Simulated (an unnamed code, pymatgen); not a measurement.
**Tl2FeO4: calculated diffraction lines**

Space group I4/mmm (no. 139), a = 3.8729 Å, c = 12.0751 Å.

```
site  atom    x  y       z
  4e    Tl    0  0  0.3455
  2a    Fe    0  0       0
  4c     O  1/2  0       0
  4d     O  1/2  0     1/4
```

A made-up structure: cell and coordinates come from a PBEsol relaxation of a made-up starting structure.

Q: Which lines appear with neutrons of λ = 2.41 Å between 10° and 120°, and how strong are they (lines of intensity 2 or more; isotropic B of 0.95 Å² (Tl), 1.69 Å² (Fe) and 1.87 Å² (O))?

```
 2θ (°)   d (Å)      I  hkl
 47.052  3.0188   15.1  004
 51.161  2.7908  100.0  103
 72.033  2.0492    3.5  105
 72.896  2.0283   54.1  114
 73.561  2.0125   12.3  006
 76.965  1.9365   87.7  200
 95.343  1.6299   17.3  204
 95.983  1.6217   35.1  116
 98.471  1.5910   76.5  213
 99.761  1.5758    2.4  107
105.943  1.5094   13.3  008
117.774  1.4075    4.0  215
119.436  1.3954   31.9  206
```

The strongest lines are 103 at 51.16°, 200 at 76.97° and 213 at 98.47°. These are simulated lines (pymatgen; kinematic powder neutron diffraction, constant wavelength, bound coherent scattering lengths of natural elements, Lorentz factor 1/(sin² θ cos θ), nuclear scattering alone).

Intensity goes as |F|² × multiplicity × Lorentz factor, with F = Σ b exp(−B s²) × Σ exp 2πi(hx + ky + lz) over the elements, s = sin θ/λ (b in fm):

| hkl | s (Å⁻¹) | Tl: b·T × phase sum | Fe: b·T × phase sum | O: b·T × phase sum | abs F | m | L | I |
| --- | --- | --- | --- | --- | --- | --- | --- | --- |
| 103 | 0.179 | 8.51 × (3.90) | 8.95 × (2.00) | 5.46 × (0.00) | 51.1 | 8 | 5.9 | 100.0 |
| 213 | 0.314 | 7.99 × (3.90) | 8.00 × (2.00) | 4.82 × (0.00) | 47.1 | 16 | 2.7 | 76.5 |
| 116 | 0.308 | 8.02 × (3.59) | 8.05 × (2.00) | 4.86 × (0.00) | 44.9 | 8 | 2.7 | 35.1 |

For 103, |F| is 53 % of what all atoms in phase would give; for 116 it is 52 %.

Wall times of the underlying runs (Tl2FeO4), all on 4 threads of AMD EPYC 7B13 (Zen 3), shared host:

| program | run | level | atoms | k-mesh | cutoff | wall time |
| --- | --- | --- | --- | --- | --- | --- |
| pymatgen | neutron powder pattern | – | – | – | – | 1.6 s |
| unnamed code | cell relaxation | PBEsol, spin-polarised | 7 | 9×9×9 | 420 eV | 53 s |

[Logs are printed without paths, hosts, clocks, repeated set-up lines and the standing remarks that a program may print on its own settings, such as how far it seeks lower states.]

[A formula made up here can match a known compound.]
